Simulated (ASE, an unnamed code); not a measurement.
## Be(0001) slab with a vacancy pit (68 atoms): a reference run and its variants

The cell holds 68 atoms: 68 Be. Cell: a = 6.858 Å, b = 9.144 Å, c = 20.960 Å, α = 90.0°, β = 90.0°, γ = 60.0°. It derives from Be (hcp). Hcp Be (a = 2.286 Å, c = 3.584 Å), (0001) slab of 3 repeat layers, 3 x 4 surface cells, 12 Å of vacuum; top layer removed within 2.31 Å of one point (a pit); atoms within 3.23 Å of the bottom held; every coordinate displaced by a Gaussian of 0.05 Å. Vacuum lies along c.

Geometry: as in the input.

Reference run: Kohn-Sham DFT, PBE, PAW (set soft_2), plane waves (unnamed code), cutoff 420 eV, k-mesh 3×3×1, fermi-dirac smearing of 0.1 eV.

| Quantity | Value |
| --- | --- |
| r.m.s. force component | 0.3952 eV/Å |
| spacing of highest filled and lowest empty level | 0.0271 eV |
| SCF cycles | 8 |
| time | 11 min on 4 threads of Arm Neoverse V2, shared host |

Q: Estimate how much each variant changes the results, and its time and memory.
- functional PBEsol
- functional RPBE
- k-mesh 4×4×1
- Γ point alone
- support functions medium
- support functions low
- scf.mixing.preconditioner = "ldos" and total_charge = -1

Each row is set against the plane-wave reference (Kohn-Sham DFT, PBE, PAW (set soft_2), plane waves; r.m.s. force component 0.395 eV/Å). Energies are set beside the reference only for runs with its functional, potentials and electron count. Times are for 4 threads of Arm Neoverse V2, shared host. The reference's time includes Bader charges, the DOS and grids, which some other runs skip.

```
                                                     run  Δ force, r.m.s. (meV/Å)  share of r.m.s. force (%)  Δ energy (meV/atom)  cycles    time  host memory (GiB)
                                               reference                        -                          -                    -       8  11 min                3.1
                                       functional PBEsol                     11.3                       2.87                    -       8    40 s                3.1
                                         functional RPBE                     33.8                       8.56                    -       8    40 s                3.1
                                            k-mesh 4×4×1                     19.1                       4.83                0.204       8    71 s                3.5
                                           Γ point alone                      145                       36.6                 64.6      10   5.5 s               0.89
                                support functions medium                    0.102                     0.0258               -0.220      10    46 s                2.1
                                   support functions low                    0.109                     0.0275                -0.22       9    41 s                2.0
scf.mixing.preconditioner = "ldos" and total_charge = -1                     10.9                       2.75                    -      10    43 s                3.1
```

Among the changes of functional, dispersion, potentials or spin set against this reference, functional RPBE moves the forces most, by 34 meV/Å r.m.s. (8.6 %). Among numerical settings the force difference runs from 0.10 meV/Å (support functions medium) to 145 meV/Å (Γ point alone). The tighter setting k-mesh 4×4×1 moves forces by 4.8 %, so the reference isn't converged in that respect. Differences between support functions and plane waves include what basis error the plane-wave run still has. The cell is under 6 Å thick along one periodic direction, so every atom has periodic images of itself close by, which move with it. The slab bears a dipole and has periodic images along its normal, so a spurious field crosses the vacuum.

[Logs are printed without paths, hosts, clocks, repeated set-up lines and the standing remarks that a program may print on its own settings, such as how far it seeks lower states.]

[Hosts, paths, dates, database ids (printed as entryN), source tags and the programs' standing remarks are cut or masked in the printed files.]
